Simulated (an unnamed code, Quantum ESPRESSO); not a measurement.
# Work function of Os(0001), 4 layers, one monolayer of Pt on hcp sites, part 2 of 6

Wanted: work functions and the surface dipole of Os(0001), 4 layers, one monolayer of Pt on hcp sites at several levels, with their cost.

Quantum ESPRESSO 7.5; plane-wave DFT, PBE, GBRV ultrasoft pseudopotentials; geometry and cross-check by the unnamed code with PAW datasets.

So far. Step 2 (Relaxation with the unnamed code): The relaxation lowers the energy by 3 meV an atom. Held were the atoms numbered 1 and 2; the forces quoted are those on the free ones.

**3. Self-consistent run**

The two faces differ, so the slab has a dipole. tefield with eamp = 0 and dipfield cancel the false field of the periodic images; the ramp (emaxpos, eopreg) must lie in the vacuum. pw.x drops all symmetry for this, which costs k-points.

Level of this step: plane-wave DFT, PBE, GBRV ultrasoft pseudopotentials (Quantum ESPRESSO 7.5).

scf.in reads:

```
&control
  prefix = 'scf'
  outdir = './out'
  pseudo_dir = './pseudo'
  calculation = 'scf'
  tprnfor = .true.
  tefield = .true.
  dipfield = .true.
/
&system
  ibrav = 0
  nat = 5
  ntyp = 2
  ecutwfc = 40
  ecutrho = 200
  occupations = 'smearing'
  smearing = 'mv'
  degauss = 0.02
  edir = 3
  emaxpos = 0.97
  eopreg = 0.04
  eamp = 0.0
/
&electrons
  conv_thr = 1e-07
  mixing_beta = 0.4
  electron_maxstep = 120
  mixing_mode = 'local-TF'
/
ATOMIC_SPECIES
  Os  190.2300  os_pbe_v1.2.uspp.F.UPF
  Pt  195.0840  pt_pbe_v1.4.uspp.F.UPF
CELL_PARAMETERS angstrom
  2.74000000001769 0.00000000000000 0.00000000000000
  1.37000000000884 2.37290960638468 0.00000000000000
  0.00000000000000 0.00000000000000 25.48969000000000
ATOMIC_POSITIONS crystal
  Os  0.666666666667 0.666666666667 0.325621849500
  Os  -0.000000000000 -0.000000000000 0.410488711300
  Os  0.666666666667 0.666666666667 0.496000836373
  Os  -0.000000000000 -0.000000000000 0.579052852493
  Pt  0.666666666667 0.666666666667 0.669801985224
K_POINTS automatic
  12 12 1 0 0 0
```

Command:

```sh
OMP_NUM_THREADS=1 mpirun -n 4 pw.x -nk 4 -in scf.in > scf.out
```

The program printed:

```text
Program PWSCF v.7.5 starts
[citation notice left out]

     Parallel version (MPI & OpenMP), running on       4 processor cores
     Number of MPI processes:                 4
     Threads/MPI process:                     1

     MPI processes distributed on     1 nodes
[...]
Current dimensions of program PWSCF are:
     Max number of different atomic species (ntypx) = 10
     Max number of k-points (npk) =  40000
     Max angular momentum in pseudopotentials (lmaxx) =  4
     Presently no symmetry can be used with electric field

     K-points division:     npool     =       4
     Subspace diagonalization in iterative solution of the eigenvalue problem:
     a serial algorithm will be used

     G-vector sticks info
     --------------------
     sticks:   dense  smooth     PW     G-vecs:    dense   smooth      PW
     Sum         367     301    109                53443    38353    7735

     Using Slab Decomposition

     bravais-lattice index     =            0
     lattice parameter (alat)  =       5.1778  a.u.
     unit-cell volume          =    1118.3891 (a.u.)^3
     number of atoms/cell      =            5
     number of atomic types    =            2
     number of electrons       =        80.00
     number of Kohn-Sham states=           48
     kinetic-energy cutoff     =      40.0000  Ry
     charge density cutoff     =     200.0000  Ry
     scf convergence threshold =      1.0E-07
     mixing beta               =       0.4000
     number of iterations used =            8  local-TF  mixing
     Exchange-correlation=  SLA  PW   PBX  PBC
                           (   1   4   3   4   0   0   0)

     celldm(1)=   5.177850  celldm(2)=   0.000000  celldm(3)=   0.000000
     celldm(4)=   0.000000  celldm(5)=   0.000000  celldm(6)=   0.000000

     crystal axes: (cart. coord. in units of alat)
               a(1) = (   1.000000   0.000000   0.000000 )
               a(2) = (   0.500000   0.866025   0.000000 )
               a(3) = (   0.000000   0.000000   9.302807 )

     reciprocal axes: (cart. coord. in units 2 pi/alat)
               b(1) = (  1.000000 -0.577350  0.000000 )
               b(2) = (  0.000000  1.154701  0.000000 )
               b(3) = (  0.000000  0.000000  0.107494 )

     PseudoPot. # 1 for Os read from file:
     ./pseudo/os_pbe_v1.2.uspp.F.UPF
     Pseudo is Ultrasoft + core correction, Zval = 16.0
     Generated by new atomic code, or converted to UPF format
     Using radial grid of  983 points,  8 beta functions with:
                l(1) =   0
                l(2) =   0
                l(3) =   1
                l(4) =   1
                l(5) =   2
                l(6) =   2
                l(7) =   3
                l(8) =   3
     Q(r) pseudized with  8 coefficients,  rinner =    1.150   1.150   1.150
                                                       1.150   1.150   1.150
                                                       1.150

     PseudoPot. # 2 for Pt read from file:
     ./pseudo/pt_pbe_v1.4.uspp.F.UPF
     Pseudo is Ultrasoft + core correction, Zval = 16.0
     Generated by new atomic code, or converted to UPF format
     Using radial grid of  985 points,  6 beta functions with:
                l(1) =   0
                l(2) =   0
                l(3) =   1
                l(4) =   1
                l(5) =   2
                l(6) =   2
     Q(r) pseudized with  8 coefficients,  rinner =    1.300   1.300   1.300
                                                       1.300   1.300

     atomic species   valence    mass     pseudopotential
     Os               16.00   190.23000     Os( 1.00)
     Pt               16.00   195.08400     Pt( 1.00)

     No symmetry found

   Cartesian axes

     site n.     atom                  positions (alat units)
         1        Os     tau(   1) = (   1.0000000   0.5773503   3.0291971  )
         2        Os     tau(   2) = (   0.0000000   0.0000000   3.8186971  )
         3        Os     tau(   3) = (   1.0000000   0.5773503   4.6141998  )
         4        Os     tau(   4) = (   0.0000000   0.0000000   5.3868167  )
         5        Pt     tau(   5) = (   1.0000000   0.5773503   6.2310383  )

     number of k points=    74  Marzari-Vanderbilt smearing, width (Ry)=  0.0200
                       cart. coord. in units 2pi/alat
        k(    1) = (   0.0000000   0.0000000   0.0000000), wk =   0.0138889
        k(    2) = (   0.0000000   0.0962250   0.0000000), wk =   0.0277778
        k(    3) = (   0.0000000   0.1924501   0.0000000), wk =   0.0277778
        k(    4) = (   0.0000000   0.2886751   0.0000000), wk =   0.0277778
        k(    5) = (   0.0000000   0.3849002   0.0000000), wk =   0.0277778
        k(    6) = (   0.0000000   0.4811252   0.0000000), wk =   0.0277778
        k(    7) = (   0.0000000  -0.5773503   0.0000000), wk =   0.0138889
        k(    8) = (   0.0833333  -0.0481125   0.0000000), wk =   0.0277778
        k(    9) = (   0.0833333   0.0481125   0.0000000), wk =   0.0277778
        k(   10) = (   0.0833333   0.1443376   0.0000000), wk =   0.0277778
[...]
k(   74) = (  -0.5000000  -0.2886751   0.0000000), wk =   0.0138889

     Dense  grid:    53443 G-vectors     FFT dimensions: (  24,  24, 225)

     Smooth grid:    38353 G-vectors     FFT dimensions: (  24,  24, 200)

     Initial potential from superposition of free atoms

     starting charge      77.4998, renormalised to      80.0000

     negative rho (up, down):  6.817E-01 0.000E+00

     Adding external electric field

     Computed dipole along edir(3) :
        Dipole               -0.0002 Ry au,         -0.0006 Debye
        Dipole field         -0.0000 Ry au,

        Potential amp.        0.0002 Ry
        Total length         46.2418 bohr

     Starting wfcs are   64 randomized atomic wfcs

     Self-consistent Calculation

     iteration #  1     ecut=    40.00 Ry     beta= 0.40
     Davidson diagonalization with overlap
     ethr =  1.00E-02,  avg # of iterations =  2.0

     negative rho (up, down):  6.450E-01 0.000E+00

     Adding external electric field

     Computed dipole along edir(3) :
        Dipole               -0.0110 Ry au,         -0.0281 Debye
        Dipole field         -0.0001 Ry au,

        Potential amp.        0.0115 Ry
        Total length         46.2418 bohr

[...]
Dipole                0.0001 Ry au,          0.0002 Debye
[...]
total energy              =   -1004.87803406 Ry
     estimated scf accuracy    <       0.00039340 Ry

     iteration # 13     ecut=    40.00 Ry     beta= 0.40
[...]
negative rho (up, down):  6.625E-01 0.000E+00

[...]
Dipole               -0.0013 Ry au,         -0.0033 Debye
[...]
total energy              =   -1004.87803733 Ry
     estimated scf accuracy    <       0.00023731 Ry

     iteration # 14     ecut=    40.00 Ry     beta= 0.40
[...]
negative rho (up, down):  6.617E-01 0.000E+00

[...]
Dipole               -0.0042 Ry au,         -0.0106 Debye
[...]
total energy              =   -1004.87802517 Ry
     estimated scf accuracy    <       0.00009019 Ry

     iteration # 15     ecut=    40.00 Ry     beta= 0.40
[...]
negative rho (up, down):  6.616E-01 0.000E+00

[...]
Dipole               -0.0041 Ry au,         -0.0103 Debye
[...]
total energy              =   -1004.87802566 Ry
     estimated scf accuracy    <       0.00001077 Ry

     iteration # 16     ecut=    40.00 Ry     beta= 0.40
[...]
negative rho (up, down):  6.616E-01 0.000E+00

[...]
Dipole               -0.0041 Ry au,         -0.0104 Debye
[...]
total energy              =   -1004.87802578 Ry
     estimated scf accuracy    <       0.00000298 Ry

     iteration # 17     ecut=    40.00 Ry     beta= 0.40
[...]
negative rho (up, down):  6.616E-01 0.000E+00

[...]
Dipole               -0.0041 Ry au,         -0.0103 Debye
[...]
total energy              =   -1004.87802590 Ry
     estimated scf accuracy    <       0.00000011 Ry

     iteration # 18     ecut=    40.00 Ry     beta= 0.40
[...]
negative rho (up, down):  6.615E-01 0.000E+00

[...]
Dipole               -0.0038 Ry au,         -0.0097 Debye
[...]
total energy              =   -1004.87802592 Ry
     estimated scf accuracy    <       0.00000021 Ry

     iteration # 19     ecut=    40.00 Ry     beta= 0.40
[...]
negative rho (up, down):  6.615E-01 0.000E+00

[...]
Dipole               -0.0031 Ry au,         -0.0079 Debye
[...]
End of self-consistent calculation

          k = 0.0000 0.0000 0.0000 (  4765 PWs)   bands (ev):

   -78.9059 -78.8537 -78.7020 -78.3922 -44.6240 -44.6240 -44.5832 -38.7083
   -38.3252 -37.9161 -37.9161 -37.8810 -37.8354 -37.8354 -37.6637 -37.6637
   -37.6389 -37.3387 -37.3387  -2.5823  -1.3531  -0.2333   0.3703   0.5008
     4.0881   4.4678   4.4678   4.6468   4.6468   4.7765   4.7795   4.7795
     4.9141   5.3116   5.3116   5.7143   5.7143   5.7343   6.6173   6.6173
     7.3141   7.3141   7.5515   8.2267   8.3348   8.3348   9.2863   9.2863

          k = 0.0000 0.0962 0.0000 (  4747 PWs)   bands (ev):

   -78.9012 -78.8504 -78.6987 -78.3886 -44.6519 -44.6308 -44.5796 -38.6906
   -38.3257 -37.9580 -37.9411 -37.9311 -37.8461 -37.8297 -37.7132 -37.6741
   -37.6368 -37.3852 -37.3500  -2.3090  -1.0946   0.0321   0.6213   0.7760
     3.9192   4.2928   4.3566   4.4176   4.6506   4.6668   4.8583   4.9688
     4.9826   5.1906   5.4519   5.5141   5.8427   5.8858   6.2825   6.5262
     6.8917   7.2636   7.3933   7.9169   8.2783   8.6727   9.2921   9.6603

          k = 0.0000 0.1925 0.0000 (  4759 PWs)   bands (ev):

   -78.8880 -78.8418 -78.6896 -78.3788 -44.7275 -44.6493 -44.5696 -38.6425
   -38.3436 -38.0871 -38.0481 -37.9711 -37.8757 -37.8731 -37.7995 -37.7022
   -37.6470 -37.5068 -37.3806  -1.5530  -0.4083   0.7150   1.2439   1.4871
     3.4485   3.6799   3.8464   4.0505   4.3362   4.7454   4.8108   5.1344
     5.2163   5.3763   5.4771   5.6736   5.8571   6.0051   6.1418   6.4488
     6.6530   7.1455   7.3015   8.1753   8.1959   9.2679   9.2879   9.8494

          k = 0.0000 0.2887 0.0000 (  4771 PWs)   bands (ev):

   -78.8696 -78.8304 -78.6772 -78.3654 -44.8297 -44.6746 -44.5561 -38.5818
   -38.4261 -38.2579 -38.1444 -38.0243 -37.9993 -37.9169 -37.8382 -37.7406
   -37.7000 -37.6249 -37.4223  -0.5411   0.3696   1.3079   1.6832   2.0625
     2.9654   3.1426   3.6214   3.6719   4.2234   4.4937   4.7821   4.9319
     5.2900   5.5835   5.6941   5.7506   6.2261   6.3041   6.7505   6.8936
     7.3507   7.3995   7.9480   8.3489   8.5545   9.2915   9.9706  10.0229

          k = 0.0000 0.3849 0.0000 (  4809 PWs)   bands (ev):

   -78.8503 -78.8198 -78.6647 -78.3520 -44.9307 -44.6998 -44.5426 -38.5732
   -38.5569 -38.3836 -38.2475 -38.0761 -38.0660 -37.9586 -37.8901 -37.8137
   -37.7789 -37.6522 -37.4637   0.2498   0.6992   1.2707   1.5860   1.8863
     2.5855   2.8417   3.2313   3.5134   4.6116   4.9940   5.0226   5.3104
     5.4445   5.7693   5.8568   6.4812   6.5624   7.1419   7.5549   7.7986
     8.2634   8.4147   8.9264   9.1075   9.1270   9.4502  10.1597  10.6736

          k = 0.0000 0.4811 0.0000 (  4813 PWs)   bands (ev):

   -78.8350 -78.8132 -78.6556 -78.3421 -45.0039 -44.7182 -44.5326 -38.6810
   -38.6343 -38.4397 -38.2938 -38.1134 -38.0929 -37.9892 -37.9345 -37.8824
   -37.8069 -37.6628 -37.4938   0.4547   0.6135   1.0003   1.4881   1.5988
     2.3182   2.6377   2.9817   3.3383   4.6045   4.7587   5.5707   5.6582
     5.8798   6.1107   6.6017   7.4039   7.8545   7.9456   8.2772   8.6828
     9.4275   9.4896   9.6935   9.9244  10.0845  10.2604  10.4300  11.4872

[...]
the Fermi energy is     7.9329 ev

!    total energy              =   -1004.87802591 Ry
     estimated scf accuracy    <       0.00000002 Ry
     smearing contrib. (-TS)   =       0.00096460 Ry
     internal energy E=F+TS    =   -1004.87899050 Ry

     The total energy is F=E-TS. E is the sum of the following terms:
     one-electron contribution =   -9358.97875021 Ry
     hartree contribution      =    4689.01931858 Ry
     xc contribution           =    -206.56884289 Ry
     ewald contribution        =    3871.64928391 Ry
     electric field correction =       0.00000011 Ry

     convergence has been achieved in  19 iterations

     negative rho (up, down):  6.615E-01 0.000E+00

     Forces acting on atoms (cartesian axes, Ry/au):

     atom    1 type  1   force =     0.00000033   -0.00000007    0.01990549
     atom    2 type  1   force =    -0.00000023    0.00000025   -0.01854666
     atom    3 type  1   force =    -0.00000028   -0.00000003   -0.00001176
     atom    4 type  1   force =     0.00000035   -0.00000020   -0.00309659
     atom    5 type  2   force =    -0.00000016    0.00000005    0.00174952

     Total force =     0.027438     Total SCF correction =     0.001376

[...]
=------------------------------------------------------------------------------=
   JOB DONE.
=------------------------------------------------------------------------------=
```

Numbers from this step:

| Quantity | Value |
| --- | --- |
| free energy | -13672.0620 eV |
| Fermi energy | 7.933 eV |
| dipole along the normal | -0.001645 e·Å |

The run needed 19 iterations to bring the estimated error under 1e-07 Ry; the largest force on any atom, held or free, is 0.51 eV/Å.

**4. Electrostatic potential**

The vacuum level is read from the electrostatic potential (plot_num = 11), averaged over planes.

pot.in reads:

```
&inputpp
  prefix = 'scf'
  outdir = './out'
  filplot = 'pot.dat'
  plot_num = 11
/
```

Command:

```sh
OMP_NUM_THREADS=1 mpirun -n 4 pp.x -in pot.in > pot.out
```

The program printed:

```text
[banner, memory and clock lines left out]
Program POST-PROC v.7.5 starts

          URL

     ./out/scf.save/

     IMPORTANT: XC functional enforced from input :
     Exchange-correlation= PBE
                           (   1   4   3   4   0   0   0)
     Any further DFT definition will be discarded
     Please, verify this is what you really want

     negative rho (up, down):  6.615E-01 0.000E+00

     Adding external electric field

     Computed dipole along edir(3) :
        Dipole               -0.0031 Ry au,         -0.0079 Debye
        Dipole field         -0.0000 Ry au,

        Potential amp.        0.0032 Ry
        Total length         46.2418 bohr

     Calling punch_plot, plot_num =  11

     Adding external electric field

     Computed dipole along edir(3) :
        Dipole               -0.0031 Ry au,         -0.0079 Debye
        Dipole field         -0.0000 Ry au,

        Potential amp.        0.0032 Ry
        Total length         46.2418 bohr

     Writing data to file  pot.dat
     Message from routine chdens:
     namelist plot not found or invalid, exiting
```

Numbers from this step:

```
work function of the upper face                                       : 5.419 eV
slope of the potential above                                          : 1.08e-4 eV/Å
upper vacuum line continued to the top atoms, over the Fermi level    : 5.418 eV
work function of the lower face                                       : 5.373 eV
slope of the potential below                                          : -1.56e-4 eV/Å
lower vacuum line continued to the bottom atoms, over the Fermi level : 5.372 eV
```

The potential energy, planar mean oscillates, so the rows of the table below give means over windows of 1.13 Å about each position, cut where the curve ends. Its maxima inside the range that stand out by 2 % of the span (Å: eV): 8.3: -10.6, 9.4: -2.76, 10.4: -11.2, 11.6: -2.85, 12.7: -11.3, 13.7: -3.44, 14.7: -11.0, 16.0: -0.824. Its minima: 7.9: -13.6, 8.7: -14.0, 10.1: -14.4, 10.9: -14.5, 12.2: -14.5, 13.0: -14.5, 14.4: -14.2, 15.2: -14.3, 17.1: -26.0.

Electrostatic potential energy of an electron, with the sawtooth; zero at the Fermi level. Potential energy, planar mean against z; means over each step:

```
z (Å)  potential energy, planar mean (eV)
 0.56                                5.37
 1.69                                5.37
 2.82                                5.37
 3.95                                5.37
 5.08                                5.35
 6.21                                4.88
 7.34                               -3.26
 8.47                               -11.9
 9.60                               -7.62
10.73                               -11.8
11.86                               -8.16
12.99                               -11.3
14.12                               -9.21
15.25                               -9.76
16.38                               -10.1
17.52                               -15.0
18.64                                4.00
19.77                                5.36
20.90                                5.42
22.04                                5.42
23.16                                5.42
24.29                                5.42
```

Electrostatic potential energy in the ca plane at fractional y = 0.667, with atoms of Os and Pt within 0.2 Å of it. With pseudopotentials it is smooth inside the atoms' cores, unlike the true potential.

Values in eV, 5 rows by 16 columns, each cell a mean:
```
-30 -12  -6  -4 -28 -24  -4  -4 -16 -51  -4   5   5   5   5   5
 -1 -18  -1  -4 -15 -19  -2   0 -27 -61 -11   5   5   5   5   5
-29 -11  -6  -4 -27 -23  -4  -4 -15 -48  -4   5   5   5   5   5
 -8  -3 -22  -8  -7  -5 -14 -16  -1  -6   3   5   5   5   5   5
 -8  -3 -22  -8  -7  -5 -15 -17  -1  -6   3   5   5   5   5   5
```
Columns run along c (16.0 Å, from fractional 0.31 to 0.94 of the cell; values clipped at the 3rd and 97th percentile), rows up along a (2.7 Å). Atoms in or near the plane, at fractional coordinates: Os at (0.33, 0.67), Os at (0.50, 0.67), Pt at (0.67, 0.67).

The vacuum is flat to 0.2 meV/Å, so its level is well defined. Inside the slab the curve depends on the local part of the pseudopotentials; only the vacuum level has a meaning of its own.

**5. Macroscopic average**

average.x takes the planar mean and smooths it over a window of one repeat.

avg.in reads:

```
1
pot.dat
1.0
471
3
4.0879122446
```

Command:

```sh
OMP_NUM_THREADS=1 average.x < avg.in > avg.out
```

The program printed:

```text
[banner, memory and clock lines left out]
Program AVERAGE v.7.5 starts

          URL

     Reading header from file  pot.dat
     Reading data from file  pot.dat
     Output written to file avg.dat

[...]
```

The potential energy (planar mean) oscillates, so the rows of the table below give means over windows of 1.08 Å about each position, cut where the curve ends. Its maxima inside the range that stand out by 2 % of the span (Å: eV): 8.3: -10.6, 9.4: -2.74, 10.4: -11.2, 11.5: -2.88, 12.7: -11.2, 13.7: -3.44, 14.8: -10.9, 16.0: -0.877. Its minima: 7.9: -13.7, 8.7: -14.0, 10.1: -14.5, 10.9: -14.5, 12.2: -14.5, 13.0: -14.5, 14.3: -14.3, 15.2: -14.3, 17.0: -26.0.

Electrostatic potential energy of an electron, with the sawtooth; zero at the Fermi level; window 2.1632 Å. Table of potential energy by z; means over each step:

```
z (Å)  planar mean (eV)  running mean (eV)
 0.54              5.37               5.38
 1.62              5.37               5.37
 2.70              5.37               5.37
 3.78              5.37               5.37
 4.86              5.36               5.33
 5.94              5.14               4.71
 7.02              1.43             -0.834
 8.10             -11.7              -8.29
 9.18             -7.16              -9.57
10.26             -12.4              -9.94
11.34             -7.40              -9.80
12.42             -12.3              -10.0
13.50             -7.98              -10.1
14.58             -12.3              -9.89
15.66             -5.84              -9.28
16.74             -17.9              -13.0
17.82             -7.40              -8.18
18.90              4.76               3.23
19.98              5.39               5.32
21.06              5.42               5.41
22.14              5.42               5.42
23.22              5.42               5.42
24.30              5.42               5.41
25.38              5.40               5.40
```

Where the running mean is not flat inside, average.x's window, rounded to the grid, doesn't match the spacings there.

(Continued in part 3 of 6.)

[Logs are printed without paths, hosts, clocks, repeated set-up lines and the standing remarks that a program may print on its own settings, such as how far it seeks lower states.]

[Hosts, paths, dates, database ids (printed as entryN), source tags and the programs' standing remarks are cut or masked in the printed files.]

[Maps of the electrostatic potential energy from the unnamed code leave out the sawtooth potential of an applied field or a dipole correction, so their vacuum need not be flat; planar profiles and work functions include it.]
